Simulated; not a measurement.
System: MoS2/WS2 (heterobilayer).

The cell holds 6 atoms: 1 Mo, 4 S and 1 W. Its edges and angles: a = 3.155 Å, b = 3.155 Å, c = 42.800 Å, α = 90.0°, β = 90.0°, γ = 120.0°. Regions: layer 1 (MoS2), 3 atoms (1 Mo and 2 S); layer 2 (WS2), 3 atoms (1 W and 2 S). Vacuum lies along c.

```xyz
6
Lattice="3.1545 0.0000 0.0000 -1.5773 2.7319 0.0000 0.0000 0.0000 42.8000" Properties=species:S:1:pos:R:3
Mo    0.0000    1.8213   18.0760
S     1.5773    0.9106   19.6413
S     1.5773    0.9106   16.5089
W     0.0000    0.0000   24.7134
S     1.5773    0.9106   26.2911
S     1.5773    0.9106   23.1374
```

The structure was relaxed with PBE-D3(BJ). At the settings of the band run the largest force is still 0.11 eV/Å. The runs that relaxed it are not among those shown. Spin-orbit coupling is left out unless a run names it. PAW set soft_2, made with PBE.

Gaps computed with an electronic-structure code without a self-energy: PBE 1.43 eV.

**Question.** What gap should G0W0 on PBE give (9×9×1 mesh, 599 empty bands, screening to 80 eV, default PAW files)?

About 2.26 eV: on its mesh the run moves the gap from 1.43 eV by +0.83 eV. Bands and cutoff are finite, so the gap is not at the basis limit. The miss can reach some tenths of an eV and take either sign; the mesh is an error of its own. The mesh in the plane is coarse for a sheet; gap and any exciton binding can still move on denser ones. The many-body steps are scalar-relativistic: spin-orbit coupling is not in them.

What the underlying runs cost (PBE, MoWS4, 6 atoms, k-mesh 9×9×1, cutoff 420 eV), all on 1 × NVIDIA H100 80GB HBM3 (shared by up to 3 runs) with 3 threads of AMD EPYC 7R13 (Zen 3), shared host:

| run | empty bands | screening cutoff | frequencies | wall time |
| --- | --- | --- | --- | --- |
| SCF and bands | – | – | – | 4 s |
| G0W0 | 599 | 80 eV | contour deformation | 75 s |

[Paths, hosts, dates, memory and timing lines, banners, echoed tables and standing remarks are left out of the program output.]

[Logs are printed without paths, hosts, clocks, repeated set-up lines and the standing remarks that a program may print on its own settings, such as how far it seeks lower states.]

[Runs of the session that timed out or met a known fault of the program may be left out.]

[Cells called generated may have been cut or substituted from an entry of the Crystallography Open Database or the Materials Project.]

[Hosts, paths, dates, database ids (printed as entryN), source tags and the programs' standing remarks are cut or masked in the printed files.]
